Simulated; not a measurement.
## Mo wire along [111], 5 atoms a period: bands by functional and under strain

What gap, if any, does the Mo wire along [111], 5 atoms a period have, and how does it change with the functional and under strain?

Main program and level: unnamed code; DFT PBE, plane waves, PAW; relaxation of a wire's period, in the first sound run; inputs show where later runs differ.

### Step 1. Starting point

The cell holds 5 atoms: 5 Mo. Cell: a = 11.269 Å, b = 10.670 Å, c = 2.737 Å, α = 90.0°, β = 90.0°, γ = 90.0°. Vacuum lies along a and b. The structure's axis is c.

### Step 2. The relaxed wire

Band widths follow the bond lengths, so the wire is relaxed first. The atoms and the third cell vector are free; the box across stays fixed as vacuum. A Fermi-Dirac smearing is set since the result may be a metal. The pressure printed is a third of the stress's trace over the whole box, vacuum included; only the stress along the axis is relaxed.

Input file input.yaml:

```yaml
crystal:
  lattice:
    - [11.269, 0.0, 0.0]
    - [0.0, 10.67, 0.0]
    - [0.0, 0.0, 2.736640276]
  atoms:
    - { symbol: Mo, position: [0.499996222, 0.439556195, 0.0] }
    - { symbol: Mo, position: [0.499996222, 0.681367741, 0.333333333] }
    - { symbol: Mo, position: [0.698279781, 0.318650422, 0.333333333] }
    - { symbol: Mo, position: [0.301712663, 0.560461968, 0.666666667] }
    - { symbol: Mo, position: [0.698279781, 0.560461968, 0.666666667] }
kpoints:
  mp_grid: { grid: [1, 1, 30] }
scf:
  occupations: { method: fermi_dirac, width: 0.05 }
hamiltonian:
  xc: pbe
relax:
  cell: { fix: [a, b, alpha, beta, gamma] }
  max_steps: 60
```

On the command line:

```bash
$ dft run input.yaml --threads 8 --pin off --max-ram 16384MiB --backend cpu --events-out ev --progress --plain --runs-dir out
```

Numbers of over 12 decimals in the logs are rounded to 6 here.

Output:

```text
Engine: dft, x86_64-unknown-linux-gnu
Pseudopotentials: kind: paw
Pseudopotential: Mo, paw, valence charge 14, recommended cutoff 420 eV (normal), Mo.paw
Functional definition: PBE
  parameter kappa = 0.804
  parameter beta = 0.066725
  exchange = pbe_x(kappa = kappa, mu = beta*pi^2/3)
  correlation = pbe_c(beta = beta)
Crystal: 5 atoms, lattice volume = 329.054 Å³
Basis set: ecut = 420 eV, 6491 PW (Γ), exchange–correlation on 160×144×40 points (8 copies of the dense FFT grid, shifted against one another)
Bands: 42, of which v1, the nominal top of the filled ones, is band 35 counted from 1 (34 counted from 0)
Symmetry: 1 space group operations
Space group: P1 (ITA 1), of the structure as read, at distance tolerance 6.9e-5 Å
k-points: 16 of 30 (time reversal used)
Non-local potential: Mo, projectors of the file, l = 0: 3, l = 1: 2, l = 2: 2, l = 3: 1
PAW form: soft (Blöchl's): semilocal exchange-correlation on the pseudo side does not see the compensation charge
PAW one-centre angular grid: Mo, 590 points (default); XC on 64 Gauss nodes
Initial density: superposition of atomic densities (neutral atoms: chi_scale 0, normalization atom), corrected by the library's trained network
Initial wavefunctions: pseudopotential atomic-orbital guess
Functional: x = pbe(κ = 0.804, μ = 0.219515), c = pbe(β = 0.066725)
SCF iter   1: F=—  HF=-24768.858702 eV  |F-HF|=—  |Δ(HF+E_count)|=         —  Δρ=7.00e-3  dr2=5.08e-1  ethr=1.77e-3  ⟨swp⟩=8.9  Hψ=3204  notcnv=0
preconditioner: auto → LDOS  [metal: Δε(μ)=0.044 eV  Ē_g=2.711 eV  σ=0.050 eV  W_gap=0.21  n_scr=44 (ndim 8)  ℏωp=11.2 eV  f_vac=0.559  D(μ)=6.54/eV (n_scr^D=36)  β→1.0]
SCF iter   2: F=—  HF=-24768.872786 eV  |F-HF|=—  |Δ(HF+E_count)|=   1.41e-2  Δρ=6.09e-3  dr2=4.49e-1  ethr=7.26e-4  ⟨swp⟩=2.7  Hψ=984  notcnv=0
SCF iter   3: F=—  HF=-24768.846306 eV  |F-HF|=—  |Δ(HF+E_count)|=   2.65e-2  Δρ=1.32e-3  dr2=1.66e-2  ethr=6.41e-4  ⟨swp⟩=2.2  Hψ=923  notcnv=0
SCF iter   4: F=—  HF=-24768.846483 eV  |F-HF|=—  |Δ(HF+E_count)|=   1.78e-4  Δρ=3.59e-4  dr2=1.18e-3  ethr=2.38e-5  ⟨swp⟩=1.9  Hψ=831  notcnv=0
SCF iter   5: F=—  HF=-24768.846505 eV  |F-HF|=—  |Δ(HF+E_count)|=   2.15e-5  Δρ=1.10e-4  dr2=8.40e-5  ethr=1.68e-6  ⟨swp⟩=2.0  Hψ=913  notcnv=0
SCF iter   6: F=—  HF=-24768.846392 eV  |F-HF|=—  |Δ(HF+E_count)|=   1.13e-4  Δρ=4.30e-5  dr2=1.68e-5  ethr=1.20e-7  ⟨swp⟩=2.1  Hψ=957  notcnv=0
SCF iter   7: F=—  HF=-24768.846396 eV  |F-HF|=—  |Δ(HF+E_count)|=   3.77e-6  Δρ=1.58e-5  dr2=1.96e-6  ethr=2.40e-8  ⟨swp⟩=2.1  Hψ=915  notcnv=0
SCF iter   8: F=—  HF=-24768.846396 eV  |F-HF|=—  |Δ(HF+E_count)|=   3.82e-7  Δρ=4.73e-6  dr2=1.44e-7  ethr=2.80e-9  ⟨swp⟩=2.1  Hψ=919  notcnv=0
SCF iter   9: F=-24768.846396 eV  HF=-24768.846396 eV  |F-HF|=8.53e-9  |Δ(HF+E_count)|=   8.31e-8  Δρ=1.66e-6  dr2=1.42e-8  ethr=1.43e-10  ⟨swp⟩=5.3  Hψ=2453  notcnv=0
SCF 1 converged in 9 iterations: F = -24768.846396 eV  dr2 = 1.42e-8
  greatest PAW one-centre occupation: 0.998 electrons in one spin orbital (limit 2), on the Mo atom at site 3 (counted from 0), in its partial waves of l = 0
relax step   1: F+E_penalty+E_count = -24768.84639601 eV  Δ(F+E_penalty+E_count) = +0.000e0 eV  max|allowed force component| = 2.912e0 eV/Å  Δτ_max = 0.0000 Å  P = -6.813 GPa  Ω = 329.054 Å³  fix = [a, b, alpha, beta, gamma]  reactions: a -6.707, b -5.503 GPa; alpha +0.068, beta -0.096, gamma -0.927 GPa/rad  (9 SCF iters, dr2 threshold 1.00e-7 eV, accepted)
Crystal: 5 atoms, lattice volume = 321.102 Å³
Basis set: ecut = 420 eV, 6315 PW (Γ), exchange–correlation on 160×144×40 points (8 copies of the dense FFT grid, shifted against one another)
Initial density: handed on by an earlier stage of this run
Initial wavefunctions: those handed on with the density
SCF iter   1: F=—  HF=-24770.502905 eV  |F-HF|=—  |Δ(HF+E_count)|=         —  Δρ=1.77e-2  dr2=2.90e0  ethr=3.10e-3  ⟨swp⟩=11.2  Hψ=3322  notcnv=0
preconditioner: auto → LDOS  [metal: Δε(μ)=0.027 eV  Ē_g=3.368 eV  σ=0.050 eV  W_gap=0.14  n_scr=44 (ndim 8)  ℏωp=11.4 eV  f_vac=0.588  D(μ)=5.90/eV (n_scr^D=32)  β→1.0]
SCF iter   2: F=—  HF=-24770.516377 eV  |F-HF|=—  |Δ(HF+E_count)|=   1.35e-2  Δρ=1.42e-2  dr2=2.74e0  ethr=3.10e-3  ⟨swp⟩=3.1  Hψ=1209  notcnv=0  defer=1
SCF iter   3: F=—  HF=-24770.292744 eV  |F-HF|=—  |Δ(HF+E_count)|=   2.24e-1  Δρ=2.52e-3  dr2=6.91e-2  ethr=3.10e-3  ⟨swp⟩=2.1  Hψ=1023  notcnv=0  defer=1
SCF iter   4: F=—  HF=-24770.286476 eV  |F-HF|=—  |Δ(HF+E_count)|=   6.27e-3  Δρ=7.65e-4  dr2=2.75e-3  ethr=9.87e-5  ⟨swp⟩=2.2  Hψ=1153  notcnv=0  defer=2
SCF iter   5: F=—  HF=-24770.286585 eV  |F-HF|=—  |Δ(HF+E_count)|=   1.09e-4  Δρ=2.50e-4  dr2=3.52e-4  ethr=3.93e-6  ⟨swp⟩=3.3  Hψ=1385  notcnv=0  defer=2
SCF iter   6: F=—  HF=-24770.286579 eV  |F-HF|=—  |Δ(HF+E_count)|=   5.37e-6  Δρ=8.90e-5  dr2=3.76e-5  ethr=5.02e-7  ⟨swp⟩=2.0  Hψ=914  notcnv=0  defer=2
SCF iter   7: F=—  HF=-24770.286601 eV  |F-HF|=—  |Δ(HF+E_count)|=   2.20e-5  Δρ=3.02e-5  dr2=4.63e-6  ethr=5.37e-8  ⟨swp⟩=2.0  Hψ=920  notcnv=0  defer=2
SCF iter   8: F=-24770.286603 eV  HF=-24770.286603 eV  |F-HF|=2.81e-8  |Δ(HF+E_count)|=   2.01e-6  Δρ=9.79e-6  dr2=4.16e-7  ethr=7.14e-10  ⟨swp⟩=4.1  Hψ=3064  notcnv=0
SCF 2 converged in 8 iterations: F = -24770.286603 eV  dr2 = 4.16e-7
  greatest PAW one-centre occupation: 0.999 electrons in one spin orbital (limit 2), on the Mo atom at site 2 (counted from 0), in its partial waves of l = 0
relax step   2: F+E_penalty+E_count = -24770.28660337 eV  Δ(F+E_penalty+E_count) = -1.440e0 eV  max|allowed force component| = 9.752e-1 eV/Å  Δτ_max = 0.1950 Å  P = -0.707 GPa  Ω = 321.102 Å³  energy of the carried Pulay correction = +4.589e-4 eV  fix = [a, b, alpha, beta, gamma]  reactions: a -0.776, b +0.011 GPa; alpha +0.250, beta -0.406, gamma -0.628 GPa/rad  (8 SCF iters, dr2 threshold 5.00e-7 eV, accepted)
Crystal: 5 atoms, lattice volume = 317.799 Å³
Basis set: ecut = 420 eV, 6231 PW (Γ), exchange–correlation on 160×144×40 points (8 copies of the dense FFT grid, shifted against one another)
iter 1 solved again at ethr=1.48e-3 eV; its pass at ethr=3.10e-3 eV (dr2=1.04e0 eV) is discarded
SCF iter   1: F=—  HF=-24770.478587 eV  |F-HF|=—  |Δ(HF+E_count)|=         —  Δρ=1.42e-2  dr2=1.08e0  ethr=1.48e-3  ⟨swp⟩=1.3  Hψ=3827  notcnv=0
preconditioner: auto → LDOS  [metal: Δε(μ)=0.010 eV  Ē_g=3.421 eV  σ=0.050 eV  W_gap=0.05  n_scr=44 (ndim 8)  ℏωp=11.4 eV  f_vac=0.593  D(μ)=5.28/eV (n_scr^D=26)  β→1.0]
SCF iter   2: F=—  HF=-24770.475064 eV  |F-HF|=—  |Δ(HF+E_count)|=   3.52e-3  Δρ=1.08e-2  dr2=1.11e0  ethr=1.48e-3  ⟨swp⟩=3.1  Hψ=1255  notcnv=0
[...]
relax step  31: F+E_penalty+E_count = -24770.47244779 eV  Δ(F+E_penalty+E_count) = -4.138e-5 eV  max|allowed force component| = 4.937e-2 eV/Å  Δτ_max = 0.0983 Å  P = -0.145 GPa  Ω = 316.812 Å³  energy of the carried Pulay correction = +7.111e-4 eV  fix = [a, b, alpha, beta, gamma]  reactions: a -0.286, b -0.075 GPa; alpha +0.037, beta +0.033, gamma +0.029 GPa/rad  (10 SCF iters, dr2 threshold 1.46e-8 eV, accepted)
relax step  32: F+E_penalty+E_count = -24770.47275063 eV  Δ(F+E_penalty+E_count) = -3.028e-4 eV  max|allowed force component| = 2.302e-2 eV/Å  Δτ_max = 0.0226 Å  P = -0.075 GPa  Ω = 316.816 Å³  energy of the carried Pulay correction = +7.109e-4 eV  fix = [a, b, alpha, beta, gamma]  reactions: a -0.218, b -0.008 GPa; alpha -0.010, beta +0.029, gamma -0.004 GPa/rad  (7 SCF iters, dr2 threshold 1.52e-7 eV, accepted)
relax step  33: F+E_penalty+E_count = -24770.47282445 eV  Δ(F+E_penalty+E_count) = -7.382e-5 eV  max|allowed force component| = 9.056e-3 eV/Å  Δτ_max = 0.0043 Å  P = -0.055 GPa  Ω = 316.869 Å³  energy of the carried Pulay correction = +7.078e-4 eV  fix = [a, b, alpha, beta, gamma]  reactions: a -0.168, b -0.000 GPa; alpha -0.003, beta +0.045, gamma +0.003 GPa/rad  (7 SCF iters, dr2 threshold 3.31e-8 eV, accepted)
relax step  34: F+E_penalty+E_count = -24770.47291939 eV  Δ(F+E_penalty+E_count) = -9.494e-5 eV  max|allowed force component| = 2.377e-2 eV/Å  Δτ_max = 0.0428 Å  P = -0.087 GPa  Ω = 316.900 Å³  energy of the carried Pulay correction = +7.059e-4 eV  fix = [a, b, alpha, beta, gamma]  reactions: a -0.203, b -0.031 GPa; alpha +0.002, beta +0.047, gamma +0.007 GPa/rad  (13 SCF iters, accepted)
relax step  35: F+E_penalty+E_count = -24770.47298054 eV  Δ(F+E_penalty+E_count) = -6.114e-5 eV  max|allowed force component| = 1.422e-2 eV/Å  Δτ_max = 0.0182 Å  P = -0.072 GPa  Ω = 316.919 Å³  energy of the carried Pulay correction = +7.048e-4 eV  fix = [a, b, alpha, beta, gamma]  reactions: a -0.190, b -0.011 GPa; alpha +0.003, beta +0.034, gamma +0.009 GPa/rad  (8 SCF iters, dr2 threshold 3.53e-8 eV, accepted)
relax step  36: F+E_penalty+E_count = -24770.47301108 eV  Δ(F+E_penalty+E_count) = -3.054e-5 eV  max|allowed force component| = 7.998e-3 eV/Å  Δτ_max = 0.0186 Å  P = -0.061 GPa  Ω = 316.941 Å³  energy of the carried Pulay correction = +7.035e-4 eV  fix = [a, b, alpha, beta, gamma]  reactions: a -0.171, b -0.003 GPa; alpha -0.006, beta +0.035, gamma +0.002 GPa/rad  (8 SCF iters, dr2 threshold 1.26e-8 eV, accepted)
Basis set: ecut = 420 eV, 6207 PW (Γ), exchange–correlation on 160×144×36 points (8 copies of the dense FFT grid, shifted against one another)
Initial wavefunctions: pseudopotential atomic-orbital guess (no wavefunctions were taken with the density)
iter 1 solved again at ethr=1.22e-6 eV; its pass at ethr=3.10e-3 eV (dr2=8.57e-4 eV) is discarded
SCF iter   1: F=—  HF=-24770.472150 eV  |F-HF|=—  |Δ(HF+E_count)|=         —  Δρ=5.16e-5  dr2=1.19e-6  ethr=1.22e-6  ⟨swp⟩=3.6  Hψ=4898  notcnv=0
eigensolver tolerance schedule: the retry pair's looser diagonalisation over-reported the residual by 716.76 of it (diagonalisation noise at 0.39 of the residual, at the tolerance the schedule requests for it); recorded, not acted on — ethr = c·dr2/N_el stays at c = 1.0e-1
preconditioner: auto → LDOS  [metal: Δε(μ)=0.046 eV  Ē_g=3.376 eV  σ=0.050 eV  W_gap=0.23  n_scr=44 (ndim 8)  ℏωp=11.4 eV  f_vac=0.587  D(μ)=4.74/eV (n_scr^D=24)  β→1.0]
SCF iter   2: F=—  HF=-24770.472195 eV  |F-HF|=—  |Δ(HF+E_count)|=   4.51e-5  Δρ=9.32e-6  dr2=2.51e-7  ethr=1.71e-9  ⟨swp⟩=3.4  Hψ=1521  notcnv=0
SCF iter   3: F=—  HF=-24770.472195 eV  |F-HF|=—  |Δ(HF+E_count)|=   5.09e-8  Δρ=4.03e-6  dr2=1.62e-7  ethr=3.59e-10  ⟨swp⟩=2.1  Hψ=1232  notcnv=0
SCF iter   4: F=—  HF=-24770.472195 eV  |F-HF|=—  |Δ(HF+E_count)|=   1.64e-8  Δρ=1.47e-6  dr2=9.01e-9  ethr=2.32e-10  ⟨swp⟩=2.0  Hψ=907  notcnv=0
SCF iter   5: F=—  HF=-24770.472195 eV  |F-HF|=—  |Δ(HF+E_count)|=   2.44e-9  Δρ=3.95e-7  dr2=4.41e-10  ethr=1.29e-11  ⟨swp⟩=3.2  Hψ=1489  notcnv=0
SCF iter   6: F=—  HF=-24770.472195 eV  |F-HF|=—  |Δ(HF+E_count)|=  2.18e-11  Δρ=1.54e-7  dr2=1.50e-10  ethr=1.00e-12  ⟨swp⟩=2.5  Hψ=1131  notcnv=0
SCF iter   7: F=-24770.472195 eV  HF=-24770.472195 eV  |F-HF|=2.91e-11  |Δ(HF+E_count)|=  1.46e-11  Δρ=4.32e-8  dr2=1.92e-11  ethr=1.00e-12  ⟨swp⟩=3.9  Hψ=2704  notcnv=0
SCF 37 converged in 7 iterations: F = -24770.472195 eV  dr2 = 1.92e-11
relax step  37: F+E_penalty+E_count = -24770.47219524 eV  Δ(F+E_penalty+E_count) = +8.158e-4 eV  max|allowed force component| = 7.917e-3 eV/Å  Δτ_max = 0.0000 Å  P = -0.059 GPa  Ω = 316.941 Å³  fix = [a, b, alpha, beta, gamma]  reactions: a -0.169, b -0.001 GPa; alpha -0.006, beta +0.035, gamma +0.002 GPa/rad  stress off target by 7.52e-3 GPa on what of the cell is left free  SCF on the basis re-selected at this cell (its energy is not comparable with the rows above)  (7 SCF iters)
basis re-selected at this cell: Δ(F+E_penalty+E_count) = +8.158e-4 eV, ΔP = +0.002 GPa vs the last step (what re-selecting the basis moved, of the pressure what is left beyond the Pulay correction that the steps carried, after the strain that the cell walked since its last selection, with what the two solves' SCF thresholds leave and, on support functions, any second-order correction that the steps lacked; it is no measure of the basis error at this ecutwfc). The dense FFT grid was sized anew with the basis: this SCF ran on 80×72×18 points, the steps before it on 80×72×20, so part of this shift can come from that change (see relax.cell in the input reference). [rest of the remark cut]
SCF converged after 7 iterations
Free energy (F): -24770.472195 eV
Harris-Foulkes:  -24770.472195 eV  (|F-HF|=2.91e-11)
Internal energy: -24770.431610 eV  (E = F + TS)
E sigma→0 (E₀):  -24770.451903 eV
Entropy (-TS):   -0.040585 eV (-8.117 meV/atom)
Fermi energy:    2.170548 eV
--- Per-component energies (eV) ---
  E_band       = -1569.577470
  E_kinetic    = 2205.626578
  E_local      = -25731.529420  (includes V_loc(G=0)·N_el)
  E_nonlocal   = 727.983457
  E_hartree    = 11544.264822
  E_xc         = -909.406952
  E_vxc        = -1133.935289  (∫ρ·V_xc dr)
  E_paw        = -16010.764283  (= ΣΔE_a)
  E_vpaw       = -726.252289  (= ΣTr[D̂ρ^β])
  E_aug_tail   = 0.000224  (compensation charges beyond the density's cutoff)
  E_ewald      = 3403.393964
  E_smearing   = -0.040585  (= −TS)
  E_closure    = -0.000000  (closes the sum)
  Σ components = -24770.472195   (vs F -24770.472195, Δ=0.00e0)
--- Forces (eV/Å), atoms counted from 1 ---
  atom   1  Mo    -0.00162197    -0.00035630    -0.00097769
  atom   2  Mo    -0.00426743    -0.00791860     0.00376885
  atom   3  Mo    -0.00214869     0.00441372    -0.00045784
  atom   4  Mo     0.00589013     0.00755255    -0.00438025
  atom   5  Mo     0.00214735    -0.00369920     0.00204694
  max |Σ_I F_I| component: 7.83e-6 eV/Å
--- Stress (GPa, compression-positive) ---
       -0.168626      -0.001873      -0.035165
       -0.001873      -0.000891       0.005842
       -0.035165       0.005842      -0.007517
  P = ⅓ Tr σ = -0.0590 GPa (-0.590 kbar)
--- Relaxed structure (36 steps of the walk, 33 accepted, 1 SCFs on fresh bases) ---
  F+E_penalty+E_count = -24770.47219524 eV   max|allowed force component| = 7.917e-3 eV/Å   (the final SCF, on the basis selected at the relaxed cell)
  cell:  # Å, volume = 316.9410 Å³
    - [11.269, 0, 0]
    - [0, 10.67, 0]
    - [0, 0, 2.635898]
  atoms:
    - { symbol: Mo, position: [0.539031, 0.427819, 2.7379624564982404e-5] }
    - { symbol: Mo, position: [0.428189, 0.627220, 0.346902] }
    - { symbol: Mo, position: [0.748576, 0.438358, 0.366358] }
    - { symbol: Mo, position: [0.329671, 0.441724, 0.633909] }
    - { symbol: Mo, position: [0.652798, 0.625377, 0.652804] }
```

Wall time 1.9 min (8 threads of Intel Xeon Platinum 8259CL at 2.50GHz (Skylake/Cascade Lake), shared host); peak memory 1 GiB; 13 min of CPU time.

The steps of the relaxation (22 of 37):

| step | energy less that of the first step (eV) | largest force component (eV/Å) | pressure (GPa) | volume (Å³) |
| --- | --- | --- | --- | --- |
| 1 | 0.0000 | 2.9115 | -6.81 | 329.05 |
| 3 | -1.5349 | 0.4208 | 0.70 | 317.80 |
| 4 | -1.6056 | 0.1023 | -0.04 | 317.42 |
| 6 | -1.6073 | 0.0517 | 0.02 | 317.11 |
| 8 | -1.6023 | 0.2497 | -0.09 | 317.57 |
| 10 | -1.6092 | 0.0821 | -0.09 | 317.34 |
| 11 | -1.6092 | 0.1661 | -0.30 | 317.42 |
| 13 | -1.6138 | 0.0181 | -0.01 | 316.79 |
| 15 | -1.6154 | 0.0287 | -0.01 | 316.64 |
| 16 | -1.6161 | 0.0682 | -0.08 | 316.74 |
| 18 | -1.6182 | 0.1034 | -0.20 | 316.80 |
| 20 | -1.6197 | 0.2111 | -0.41 | 317.26 |
| 22 | -1.6224 | 0.0929 | -0.15 | 317.20 |
| 23 | -1.6231 | 0.0792 | -0.24 | 317.23 |
| 25 | -1.6242 | 0.0288 | -0.10 | 317.11 |
| 27 | -1.6251 | 0.0245 | -0.08 | 316.94 |
| 28 | -1.6255 | 0.0154 | -0.06 | 316.86 |
| 30 | -1.6260 | 0.0153 | -0.03 | 316.78 |
| 32 | -1.6264 | 0.0230 | -0.07 | 316.82 |
| 34 | -1.6265 | 0.0238 | -0.09 | 316.90 |
| 35 | -1.6266 | 0.0142 | -0.07 | 316.92 |
| 37* | -1.6258 | 0.0079 | -0.06 | 316.94 |

Relaxation steps marked * repeat the geometry before them on a plane-wave basis chosen anew for their cell, so energy and pressure can jump there. Other such steps can lie between the rows shown. Relaxation steps 8, 20, 29 were tried and not accepted.

| cell as run | before | after | change |
| --- | --- | --- | --- |
| c (Å) | 2.737 | 2.636 | -3.7 % |

The atoms that moved most (Å, along periodic axes as changes of fractional coordinates times the final cell, across vacuum about the mean position):

| atom | dx | dy | dz | length |
| --- | --- | --- | --- | --- |
| Mo3 | 0.567 | 1.277 | 0.087 | 1.400 |
| Mo4 | 0.315 | -1.267 | -0.086 | 1.308 |
| Mo2 | -0.809 | -0.578 | 0.036 | 0.995 |
| Mo5 | -0.513 | 0.693 | -0.037 | 0.862 |
| Mo1 | 0.440 | -0.125 | 0.000 | 0.457 |

The relaxed structure:

```xyz
5
Lattice="11.2690 0.0000 0.0000 0.0000 10.6700 0.0000 0.0000 0.0000 2.6359" Properties=species:S:1:pos:R:3
Mo    6.0743    4.5648    0.0001
Mo    4.8253    6.6924    0.9144
Mo    8.4357    4.6773    0.9657
Mo    3.7151    4.7132    1.6709
Mo    7.3564    6.6728    1.7207
```

Numbers from this step:

| Item | Value |
| --- | --- |
| energy at zero smearing | -24770.4519 eV |
| cell length along the wire | 2.636 Å |

The cell's length comes to 2.636 Å with spin left out.

[end of part 1 of 3]

[Logs are printed without paths, hosts, clocks, repeated set-up lines and the standing remarks that a program may print on its own settings, such as how far it seeks lower states.]

[Hosts, paths, dates, database ids (printed as entryN), source tags and the programs' standing remarks are cut or masked in the printed files.]
